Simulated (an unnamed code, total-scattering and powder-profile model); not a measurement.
## Cell from a noisy scan: ScTi3Sn2

Simulated profile: kinematic lines, pseudo-Voigt shape with a Gaussian part from the instrument and a Lorentzian part 0.9λ/(D cos θ) + 4ε tan θ from the sample; no absorption or asymmetry.

Set-up: neutrons of λ = 1.594 Å; 10° to 90° in steps of 0.05°; instrument width H² = U tan²θ + V tan θ + W with U = 0.127, V = -0.121, W = 0.114 deg²; strongest peak 3000 counts, Poisson noise, background 2 % of it at low angle. The phase is pure ScTi3Sn2. A made-up structure: cell and coordinates come from a PBE relaxation of a made-up starting structure. Peaks picked from the smoothed scan:

```
2θ (°)  height  FWHM (°)
18.953    24.6     0.141
19.423   100.0     0.343
27.282     1.7     0.394
33.099    68.3     0.332
38.676    59.0     0.331
39.418     4.4     0.275
43.370    28.1     0.332
44.094     9.3     0.269
51.604     7.3     0.283
52.406    57.0     0.329
56.298     1.3     0.314
59.130    22.6     0.335
60.821    11.6     0.316
62.851    22.7     0.335
66.818     7.6     0.350
69.497     4.1     0.328
71.014    17.8     0.345
72.911    48.4     0.363
73.412    31.3     0.209
74.258    10.4     0.320
82.947     6.3     0.352
85.567     7.5     0.400
88.008     2.5     0.406
```

Picked widths are read at half the prominence, so those of peaks with close neighbours or at the end of the range are artefacts.

Q: What cell do the peaks give, and how far can it be trusted?

On hexagonal axes (1/d² = 4(h² + hk + k²)/(3a²) + l²/c²) the peaks free of neighbours at other d are 33.099° = 110, 38.676° = 111, 39.418° = 002, 43.370° = 201, 44.094° = 102, 51.604° = 210, 52.406° = 112, 59.130° = 300, 60.821° = 003, 62.851° = 301, 66.818° = 212, 69.497° = 220, 71.014° = 113, 74.258° = 203, 82.947° = 222, 88.008° = 104. Least squares on the picked positions gives a = 5.5950 Å, c = 4.7240 Å, r.m.s. 0.0131° in 2θ. The other picked peaks are weak, overlap or lie at the end of the range, and are left out of the fit.

The simulation used a = 5.5955 Å, c = 4.7239 Å in P6/mmm, with crystallites of 200 nm; 33 lines above 0.2 % of the strongest lie in the range and 23 maxima were picked. The fitted edges miss the true ones by up to 0.0005 Å.

In the true structure no condition holds for general hkl: the lattice is primitive. The space group sets no further condition on zones or rows. Absences alone leave P3, P-3, P312, P321, P3m1, P31m, P-31m, P-3m1, P6, P-6, P6/m, P622, P6mm, P-6m2, P-62m and P6/mmm; intensities must choose among them.

Run time: 17 s on 4 threads of Arm Neoverse V2, shared host (unnamed code, cell relaxation, PBE, ScTi3Sn2, 6 atoms, k-mesh 5×5×7, cutoff 420 eV).

[Logs are printed without paths, hosts, clocks, repeated set-up lines and the standing remarks that a program may print on its own settings, such as how far it seeks lower states.]

[A formula made up here can match a known compound.]
